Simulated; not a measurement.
## TeWSe monolayer, Janus: energy less the reference against strain, fitted and tested on a withheld row

System: TeWSe monolayer, Janus, 1 W, 1 Se and 1 Te in the cell. From the study “TeWSe monolayer, Janus: modes against biaxial strain in the plane of the sheet”.

Method: DFT PBEsol, scalar-relativistic, plane waves, PAW; PAW set soft_1. Settings shared by all rows: cutoff 420 eV, 9×9×1 k-mesh. Spin-orbit coupling is left out, which can matter for the heavy elements here. The starting cell was built on a prototype and not taken from a measurement. The PAW files were made for PBE; the program adapts parts of them to the functional of the run, but their partial waves stay those of PBE, an approximation that was not tested in this session. Only the zone centre was solved, so an instability at another wavevector cannot show here.

Energies are extrapolated to zero smearing, and E0 is that at rest; the cell is clamped and the atoms are relaxed.

The table, with one value held back:

| strain (%) | energy less the reference (meV/atom) |
| --- | --- |
| -3 | 26.17 |
| -2 | ? |
| -1 | 2.77 |
| 0 | 0.00 |
| 1 | 2.64 |
| 2 | 10.35 |
| 3 | 22.82 |
| 4 | 39.77 |
| 5 | 60.96 |

**Question.** What energy less the reference should the row at strain = -2 % hold? Fit a suitable law to the other rows.

**Law.** Counted from rest, the energy starts with the square of the strain, and a cubic term holds the first anharmonic part. In symbols, E = c2 x² + c3 x³, x in %, with energy less the reference in meV/atom.

**Fit.** Least squares on 7 rows gives c2 = 2.725 and c3 = -0.058169.

| strain (%) | computed | fit | computed − fit |
| --- | --- | --- | --- |
| -3 | 26.17 | 26.096 | 0.074 |
| -1 | 2.77 | 2.783 | -0.013 |
| 1 | 2.64 | 2.667 | -0.027 |
| 2 | 10.35 | 10.435 | -0.085 |
| 3 | 22.82 | 22.954 | -0.134 |
| 4 | 39.77 | 39.877 | -0.107 |
| 5 | 60.96 | 60.854 | 0.106 |

The cubic term is negative, so stretching costs less than compression of the same size.

**Prediction.** At strain = -2 % the law predicts 11.365 meV/atom. The computed value is 11.35 meV/atom, 0.015 below the prediction. The row lies between fitted rows, so this is an interpolation. The miss is smaller than the rms residual of the fit, 0.088.

Measured cost of this study's runs, whether or not they are used above (PBEsol, TeWSe, 3 atoms, k-mesh 9×9×1, cutoff 420 eV), all on 4 threads of Arm Neoverse V1, shared host:

| run | runs | wall time |
| --- | --- | --- |
| cell relaxation | 3 | 8.3 to 25 s each |
| DFPT phonons | 9 | 42 to 53 s each |
| relaxation of atoms | 8 | 15 to 18 s each |

[Hosts, paths, dates, database ids (printed as entryN), source tags and the programs' standing remarks are cut or masked in the printed files.]
